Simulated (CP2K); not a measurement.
# NEXAFS of malonaldehyde enol from linear-response TDDFT

Aim: the absorption lines of gas-phase malonaldehyde enol (C K edge), atom by atom, and how they depend on functional, basis and the core-level correction.

Program: CP2K 2026.2. Level of theory: linear-response TDDFT with core-valence separation, all-electron GAPW. Results are calculated unless marked as measured.

### 1. The starting structure

Bond lengths: O1–C2 1.226 Å, C2–C3 1.474 Å, C3–C4 1.335 Å, C4–O5 1.366 Å, C2–H6 1.102 Å, C3–H7 1.083 Å, C4–H8 1.083 Å, O5–H9 0.975 Å. Angles: O1–C2–C3 120.9°, O1–C2–H6 122.3°, C3–C2–H6 116.8°, C2–C3–C4 121.8°, C2–C3–H7 116.2°, C4–C3–H7 122.1°, C3–C4–O5 123.9°, C3–C4–H8 122.5°, O5–C4–H8 113.6°, C4–O5–H9 108.5°.

### 2. Geometry

The start structure is a rough guess, built from the bonding pattern.

File run.inp:

```
&GLOBAL
  PROJECT mol
  RUN_TYPE GEO_OPT
  PRINT_LEVEL LOW
  PREFERRED_DIAG_LIBRARY SCALAPACK
&END GLOBAL
&MOTION
  &GEO_OPT
    OPTIMIZER BFGS
    MAX_ITER 60
    MAX_FORCE 6.0E-4
    MAX_DR 6.0E-3
    RMS_DR 3.0E-3
  &END GEO_OPT
&END MOTION
&FORCE_EVAL
  &DFT
    BASIS_SET_FILE_NAME BASIS_MOLOPT_UZH
    POTENTIAL_FILE_NAME POTENTIAL_UZH
    CHARGE 0
    &MGRID
      CUTOFF 320
      REL_CUTOFF 40
    &END MGRID
    &SCF
      EPS_SCF 1.0E-6
      MAX_SCF 60
    &END SCF
    &XC
      &XC_FUNCTIONAL PBE
      &END XC_FUNCTIONAL
    &END XC
  &END DFT
  &SUBSYS
    &CELL
      ABC 12 12 12
      PERIODIC XYZ
    &END CELL
    &TOPOLOGY
      &CENTER_COORDINATES
      &END CENTER_COORDINATES
    &END TOPOLOGY
    &COORD
      O     2.502800   -0.662800   -0.474900
      C     1.471400   -0.254800    0.047400
      C     0.184700   -0.311200   -0.670100
      C    -0.947700    0.128300   -0.117200
      O    -1.025800    0.661400    1.138400
      H     1.454900    0.168500    1.065000
      H     0.212600   -0.728900   -1.668800
      H    -1.899600    0.092600   -0.633400
      H    -1.953300    0.906900    1.313800
    &END COORD
    &KIND O
      BASIS_SET TZV2P-MOLOPT-PBE-GTH-q6
      POTENTIAL GTH-PBE-q6
    &END KIND
    &KIND C
      BASIS_SET TZV2P-MOLOPT-PBE-GTH-q4
      POTENTIAL GTH-PBE-q4
    &END KIND
    &KIND H
      BASIS_SET TZV2P-MOLOPT-PBE-GTH-q1
      POTENTIAL GTH-PBE-q1
    &END KIND
  &END SUBSYS
&END FORCE_EVAL
```

Started as:

```sh
> OMP_NUM_THREADS=2 cp2k.psmp -i run.inp -o run.out
```

Numbers of over 12 decimals in the logs are rounded to 6 here.

What it wrote:

```text
 [... set-up and first SCF ...]
    19 DIIS/Diag.  0.13E-05    0.8     0.00000075       -51.4529235846 -2.56E-13
  *** SCF run converged in    19 steps ***
  Electronic density on regular grids:        -27.9999999756        0.0000000244
  Core density on regular grids:               27.9999999985       -0.0000000015
  Total charge density on r-space grids:        0.0000000229
  Total charge density g-space grids:           0.0000000229
  Overlap energy of the core charge distribution:               2.23796e-06
[...]
Total charge density on r-space grids:        0.0000000679
  Total charge density g-space grids:           0.0000000679
  Overlap energy of the core charge distribution:               1.72323e-06
  Self energy of the core charge distribution:               -128.703698
  Core Hamiltonian energy:                                     38.117997
  Hartree energy:                                              52.722568
  Exchange-correlation energy:                                -13.591820
  Total energy:                                               -51.454951
 ENERGY| Total FORCE_EVAL ( QS ) energy [hartree]            -51.454951
```

Run time: 1.8 min. Hardware: 2 threads of Arm Neoverse V1, shared host; peak memory 0.99 GiB.

The optimisation converged. Bond lengths (Å): O1–C2 1.233, C2–C3 1.456, C3–C4 1.352, C4–O5 1.363, O–H 0.972, C–H 1.089 to 1.113.

### 3. C K edge, PBEh(45%), aug-cc-pVDZ

One atom of each bonding pattern is excited: C2 (bonded to C, O and H), C3 (bonded to 2 C and H) and C4 (bonded to C, O and H).

File run.inp:

```
&GLOBAL
  PROJECT mol
  RUN_TYPE ENERGY
  PRINT_LEVEL LOW
  PREFERRED_DIAG_LIBRARY SCALAPACK
&END GLOBAL
&FORCE_EVAL
  &DFT
    BASIS_SET_FILE_NAME EMSL_BASIS_SETS
    POTENTIAL_FILE_NAME POTENTIAL
    AUTO_BASIS RI_XAS MEDIUM
    CHARGE 0
    &MGRID
      CUTOFF 300
      REL_CUTOFF 50
      NGRIDS 5
    &END MGRID
    &QS
      METHOD GAPW
    &END QS
    &POISSON
      PERIODIC NONE
      PSOLVER WAVELET
    &END POISSON
    &SCF
      SCF_GUESS ATOMIC
      EPS_SCF 1.0E-07
      MAX_SCF 60
    &END SCF
    &XC
      &XC_FUNCTIONAL
        &HYB_GGA_XC_PBEH
          _BETA 0.45
        &END HYB_GGA_XC_PBEH
      &END XC_FUNCTIONAL
      &HF
        FRACTION 0.45
        &MEMORY
          MAX_MEMORY 3600
        &END MEMORY
      &END HF
    &END XC
    &XAS_TDP
      &DONOR_STATES
        DEFINE_EXCITED BY_INDEX
        ATOM_LIST 2 3 4
        STATE_TYPES 1s 1s 1s
        N_SEARCH 5
        LOCALIZE
      &END DONOR_STATES
      TAMM_DANCOFF T
      N_EXCITED 30
      GRID C 150 200
      &KERNEL
        RI_REGION 3
        &XC_FUNCTIONAL
          &HYB_GGA_XC_PBEH
            _BETA 0.45
          &END HYB_GGA_XC_PBEH
        &END XC_FUNCTIONAL
        &EXACT_EXCHANGE
          FRACTION 0.45
        &END EXACT_EXCHANGE
      &END KERNEL
    &END XAS_TDP
    &LOCALIZE
    &END LOCALIZE
  &END DFT
  &SUBSYS
    &CELL
      ABC 13 13 13
      PERIODIC NONE
    &END CELL
    &TOPOLOGY
      &CENTER_COORDINATES
      &END CENTER_COORDINATES
    &END TOPOLOGY
    &COORD
      O     2.532887   -0.661593   -0.471126
      C     1.479396   -0.263656    0.031174
      C     0.194867   -0.308037   -0.653930
      C    -0.964111    0.133057   -0.115080
      O    -1.029440    0.675285    1.133709
      H     1.474461    0.157895    1.061598
      H     0.169950   -0.724001   -1.659637
      H    -1.908594    0.077109   -0.661871
      H    -1.949417    0.913943    1.335163
    &END COORD
    &KIND O
      BASIS_SET aug-cc-pVDZ
      POTENTIAL ALL
    &END KIND
    &KIND C
      BASIS_SET aug-cc-pVDZ
      POTENTIAL ALL
    &END KIND
    &KIND H
      BASIS_SET aug-cc-pVDZ
      POTENTIAL ALL
    &END KIND
  &END SUBSYS
&END FORCE_EVAL
```

What it wrote:

```text
[banner, memory and clock lines left out]
 [... set-up lines ...]
 [... banner ...]
 TOTAL NUMBERS AND MAXIMUM NUMBERS
  Total number of            - Atomic kinds:                                   3
                             - Atoms:                                          9
                             - Shell sets:                                    60
                             - Shells:                                        65
                             - Primitive Cartesian functions:                113
                             - Cartesian basis functions:                    161
                             - Spherical basis functions:                    151
  Maximum angular momentum of the orbital basis functions:                     2
 SCF PARAMETERS         Density guess:                                    ATOMIC
                        max_scf:                                              60
                        max_scf_history:                                       0
                        max_diis:                                              4
                        eps_scf:                                        1.00E-07
                        eps_scf_history:                                0.00E+00
                        eps_diis:                                       1.00E-01
                        eps_eigval:                                     1.00E-05
                        level_shift [a.u.]:                             0.000000
                        Mixing method:                           DIRECT_P_MIXING
                        No outer SCF
 Extrapolation method: initial_guess
 Number of electrons:                                                         38
 Number of occupied orbitals:                                                 19
 Number of molecular orbitals:                                                19
 Number of orbital functions:                                                151
 Number of independent orbital functions:                                    151
 SCF WAVEFUNCTION OPTIMIZATION
  Step     Update method      Time    Convergence         Total energy    Change
     1 P_Mix/Diag. 0.40E+00    8.3     0.71097083      -267.9614030121 -2.68E+02
     2 P_Mix/Diag. 0.40E+00    2.1     0.46276610      -267.3701950363  5.91E-01
     3 P_Mix/Diag. 0.40E+00    2.1     0.28824840      -267.1151404470  2.55E-01
     4 P_Mix/Diag. 0.40E+00    2.1     0.17634528      -267.0001871218  1.15E-01
     5 P_Mix/Diag. 0.40E+00    2.1     0.10753992      -266.9454681292  5.47E-02
     6 P_Mix/Diag. 0.40E+00    2.1     0.06560831      -266.9179674857  2.75E-02
     7 DIIS/Diag.  0.29E-02    2.1     0.05588222      -266.9034696344  1.45E-02
     8 DIIS/Diag.  0.93E-03    2.1     0.00138654      -266.8848007847  1.87E-02
     9 DIIS/Diag.  0.17E-02    2.1     0.00277868      -266.8847947208  6.06E-06
    10 DIIS/Diag.  0.10E-02    2.1     0.00086866      -266.8848027959 -8.08E-06
    11 DIIS/Diag.  0.17E-03    2.1     0.00022260      -266.8848044817 -1.69E-06
    12 DIIS/Diag.  0.44E-04    2.1     0.00002616      -266.8848045101 -2.84E-08
    13 DIIS/Diag.  0.25E-04    2.1     0.00001144      -266.8848045108 -7.79E-10
    14 DIIS/Diag.  0.21E-05    2.1     0.00000214      -266.8848045111 -2.29E-10
    15 DIIS/Diag.  0.13E-05    2.1     0.00000082      -266.8848045111 -4.95E-12
    16 DIIS/Diag.  0.38E-06    2.1     0.00000042      -266.8848045111 -1.25E-12
    17 DIIS/Diag.  0.24E-06    2.1     0.00000011      -266.8848045111 -5.12E-13
    18 DIIS/Diag.  0.18E-06    2.1     0.00000007      -266.8848045111 -1.71E-13
  *** SCF run converged in    18 steps ***
  Electronic density on regular grids:        -28.7074830899        9.2925169101
  Core density on regular grids:               38.0000000000       -0.0000000000
  Hard and soft densities (Lebedev):         -185.2913507379     -175.9988332459
  Total Rho_soft + Rho1_hard - Rho1_soft      -38.0000005818
  Total charge density (r-space):              -0.0000005818
  Total Rho_soft + Rho0_soft (g-space):        -0.0000006514
  Overlap energy of the core charge distribution:               6.77849e-06
  Self energy of the core charge distribution:               -238.800376
  Core Hamiltonian energy:                                    -33.165002
  Hartree energy:                                              80.208209
  Exchange-correlation energy:                                 -8.283139
  Hartree-Fock Exchange energy:                               -15.004196
  GAPW| Exc from hard and soft atomic rho1:                   -11.293035
  GAPW| local Eh = 1 center integrals:                        -40.547273
  Total energy:                                              -266.884805
  !===========================================================================!
  !                              XAS TDP                                      !
  !    Starting TDDFPT driven X-rays absorption spectroscopy calculations     !
  !===========================================================================!
  # Create and initialize the XAS_TDP environment
 LOCALIZE| The spread relative to a set of orbitals is computed
 LOCALIZE| Orbitals to be localized: Those with index between          1 and        5
 LOCALIZE| Spread defined by the Berry phase operator
 LOCALIZE| Optimal unitary transformation generated by Jacobi algorithm
  XAS_TDP| Reference calculation: Restricted Closed-Shell Kohn-Sham
  XAS_TDP| Tamm-Dancoff Approximation (TDA): On
  XAS_TDP| Transition Dipole Representation: VELOCITY
  XAS_TDP| EPS_PGF_XAS: 1.0E-05 (= EPS_PGF_ORB)
  XAS_TDP| EPS_FILTER: 1.0E-10
  XAS_TDP| Radial Grid(s) Info: Kind,  na,  nr
                                   C, 150, 200
  XAS_TDP| RI Region's Radius:  3.00 Ang
  XAS_TDP| XC Kernel Functional(s) used for the kernel:
 [... set-up lines ...]
  XAS_TDP| Exact Exchange Kernel: Yes
  EXACT_EXCHANGE| Scale: 0.450
  EXACT_EXCHANGE| Potential : Coulomb
  EXACT_EXCHANGE| EPS_SCREENING: 1.0E-08
  XAS_TDP| Overlap matrix occupation:  1.00
  # Localizing core orbitals for better identification
    Spread Functional     sum_in -w_i ln(|z_in|^2)    sum_in w_i(1-|z_in|^2)
                          sum_in w_i(1-|z_in|^2)/n
    Initial Spread (Berry) :                 0.4027359962        0.4023559595
                                             0.0804711919
    Localization by iterative Jacobi rotation
    Localization  for spin   1 converged in      2 iterations
    Spread Functional     sum_in -w_i ln(|z_in|^2)    sum_in w_i(1-|z_in|^2)
                          sum_in w_i(1-|z_in|^2)/n
    Total Spread (Berry) :                   0.4022185768        0.4018396517
                                             0.0803679303
  # Diagonalize localized MOs wrt the KS matrix in the subspace of each excited
    atom for better donor state identification.
  # Assign the relevant subset of the    5  lowest energy MOs to excited atoms
                    Associated    Associated        Distance to   MO spread (Ang^2)
  Spin  MO index    atom index     atom kind    MO center (Ang)   -w_i ln(|z_ij|^2)
     1         3             4             C          1.195E-04           2.755E-02
     1         4             2             C          8.377E-05           2.755E-02
     1         5             3             C          3.005E-05           2.757E-02
  # Integrating the xc kernel on the atomic grids ...
      Excited atom, natoms in RI_REGION:
                 2                    7
                 3                    8
                 4                    8
  # Computing the RI 3-center Coulomb integrals ...
  # Computing the RI 3-center Exchange integrals for batch    1(/   2) of 2 atoms of kind: C
  # Start of calculations for donor state of type 1s for atom   3 of kind C
    The following localized MO(s) have been associated with the donor state(s)
    based on the overlap with the components of a minimal STO basis:
                                             Spin   MO index     overlap(sum)
                                                1          5          0.98777
    The next best overlap for spin 1 is 0.00000 for MO with index    1
    Mulliken population analysis retricted to the associated MO(s) yields:
                                                  Spin  MO index     charge
                                                     1         5      0.987
    Calculations done:
    First singlet XAS excitation energy (eV):                280.907619
  # Start of calculations for donor state of type 1s for atom   4 of kind C
    The following localized MO(s) have been associated with the donor state(s)
    based on the overlap with the components of a minimal STO basis:
                                             Spin   MO index     overlap(sum)
                                                1          3          0.98831
    The next best overlap for spin 1 is 0.00000 for MO with index    1
    Mulliken population analysis retricted to the associated MO(s) yields:
                                                  Spin  MO index     charge
                                                     1         3      0.988
    Calculations done:
    First singlet XAS excitation energy (eV):                282.231959
  # Computing the RI 3-center Exchange integrals for batch    2(/   2) of 1 atoms of kind: C
  # Start of calculations for donor state of type 1s for atom   2 of kind C
    The following localized MO(s) have been associated with the donor state(s)
    based on the overlap with the components of a minimal STO basis:
                                             Spin   MO index     overlap(sum)
                                                1          4          0.99360
    The next best overlap for spin 1 is 0.00000 for MO with index    1
    Mulliken population analysis retricted to the associated MO(s) yields:
                                                  Spin  MO index     charge
                                                     1         4      0.994
    Calculations done:
    First singlet XAS excitation energy (eV):                281.504348
  !===========================================================================!
  !     End of TDDFPT driven X-rays absorption spectroscopy calculations      !
  !===========================================================================!
 ENERGY| Total FORCE_EVAL ( QS ) energy [hartree]           -266.884805
```

The job ended after 58 s (2 threads; peak memory 1.5 GiB; 1.7 min of CPU time).

151 basis functions. The leading line of an atom is its first one with 35 % of the strongest within 2.5 eV of its lowest line over the strength cut. The first lines with a strength over 0.0015, states within 0.01 eV together:

| atom | energy (eV) | states | strength, one atom |
| --- | --- | --- | --- |
| C2 (bonded to C, O and H) | 281.50 | 1 | 0.0602 |
|  | 286.38 | 1 | 0.0038 |
|  | 286.63 | 1 | 0.0117 |
|  | 286.82 | 1 | 0.0099 |
|  | 288.02 | 1 | 0.0036 |
|  | 288.04 | 1 | 0.0030 |
|  | 288.48 | 1 | 0.0033 |
| C3 (bonded to 2 C and H) | 280.91 | 1 | 0.0251 |
|  | 283.83 | 1 | 0.0283 |
|  | 283.93 | 1 | 0.0048 |
|  | 284.66 | 1 | 0.0073 |
|  | 285.76 | 1 | 0.0046 |
|  | 286.37 | 1 | 0.0058 |
|  | 287.10 | 1 | 0.0019 |
| C4 (bonded to C, O and H) | 282.23 | 1 | 0.0608 |
|  | 285.55 | 1 | 0.0189 |
|  | 286.94 | 1 | 0.0073 |
|  | 287.80 | 1 | 0.0016 |
|  | 288.04 | 1 | 0.0078 |
|  | 288.31 | 1 | 0.0124 |
|  | 288.56 | 1 | 0.0052 |

On this uncorrected scale the thresholds (GW2X ionisation energy less its shift, from the run below) lie at C2 288.3, C3 286.2 and C4 288.7 eV; lines above them are discretised continuum.

Broadened with Gaussians of full width 0.5 eV, alike atoms added (oscillator strength per eV; rows of zeros left out):

| E (eV) | sum | C2 | C3 | C4 |
| --- | --- | --- | --- | --- |
| 280.50 | 0.008 | 0.000 | 0.008 | 0.000 |
| 280.75 | 0.036 | 0.000 | 0.036 | 0.000 |
| 281.00 | 0.050 | 0.007 | 0.043 | 0.000 |
| 281.25 | 0.068 | 0.055 | 0.013 | 0.000 |
| 281.50 | 0.114 | 0.113 | 0.001 | 0.000 |
| 281.75 | 0.067 | 0.058 | 0.000 | 0.009 |
| 282.00 | 0.070 | 0.008 | 0.000 | 0.063 |
| 282.25 | 0.113 | 0.000 | 0.000 | 0.113 |
| 282.50 | 0.052 | 0.000 | 0.000 | 0.052 |
| 282.75 | 0.006 | 0.000 | 0.000 | 0.006 |
| 283.25 | 0.001 | 0.000 | 0.001 | 0.000 |
| 283.50 | 0.017 | 0.000 | 0.017 | 0.000 |
| 283.75 | 0.055 | 0.000 | 0.055 | 0.000 |
| 284.00 | 0.048 | 0.000 | 0.048 | 0.000 |
| 284.25 | 0.013 | 0.000 | 0.013 | 0.000 |
| 284.50 | 0.011 | 0.000 | 0.011 | 0.000 |
| 284.75 | 0.013 | 0.000 | 0.013 | 0.000 |
| 285.00 | 0.006 | 0.000 | 0.005 | 0.001 |
| 285.25 | 0.016 | 0.000 | 0.003 | 0.013 |
| 285.50 | 0.040 | 0.000 | 0.006 | 0.034 |
| 285.75 | 0.033 | 0.000 | 0.010 | 0.023 |
| 286.00 | 0.013 | 0.002 | 0.008 | 0.004 |
| 286.25 | 0.022 | 0.011 | 0.011 | 0.000 |
| 286.50 | 0.042 | 0.030 | 0.011 | 0.002 |
| 286.75 | 0.052 | 0.038 | 0.005 | 0.009 |
| 287.00 | 0.042 | 0.018 | 0.010 | 0.013 |
| 287.25 | 0.032 | 0.003 | 0.024 | 0.005 |
| 287.50 | 0.023 | 0.001 | 0.020 | 0.002 |
| 287.75 | 0.023 | 0.005 | 0.007 | 0.011 |
| 288.00 | 0.044 | 0.013 | 0.005 | 0.027 |
| 288.25 | 0.052 | 0.011 | 0.005 | 0.036 |
| 288.50 | 0.045 | 0.011 | 0.007 | 0.027 |
| 288.75 | 0.039 | 0.013 | 0.012 | 0.014 |
| 289.00 | 0.037 | 0.014 | 0.013 | 0.011 |
| 289.25 | 0.042 | 0.017 | 0.012 | 0.013 |
| 289.50 | 0.036 | 0.013 | 0.008 | 0.014 |
| 289.75 | 0.027 | 0.013 | 0.003 | 0.011 |
| 290.00 | 0.030 | 0.013 | 0.002 | 0.015 |
| 290.25 | 0.022 | 0.005 | 0.005 | 0.012 |
| 290.50 | 0.021 | 0.007 | 0.010 | 0.004 |
| 290.75 | 0.041 | 0.024 | 0.007 | 0.010 |
| 291.00 | 0.069 | 0.043 | 0.007 | 0.019 |
| 291.25 | 0.053 | 0.026 | 0.012 | 0.015 |
| 291.50 | 0.028 | 0.007 | 0.013 | 0.008 |
| 291.75 | 0.021 | 0.008 | 0.011 | 0.003 |
| 292.00 | 0.037 | 0.012 | 0.024 | 0.001 |

[end of part 1 of 2]

[Banner, clock and machine lines of the logs are left out without a mark of their own.]

[Logs are printed without paths, hosts, clocks, repeated set-up lines and the standing remarks that a program may print on its own settings, such as how far it seeks lower states.]

[Hosts, paths, dates, database ids (printed as entryN), source tags and the programs' standing remarks are cut or masked in the printed files.]
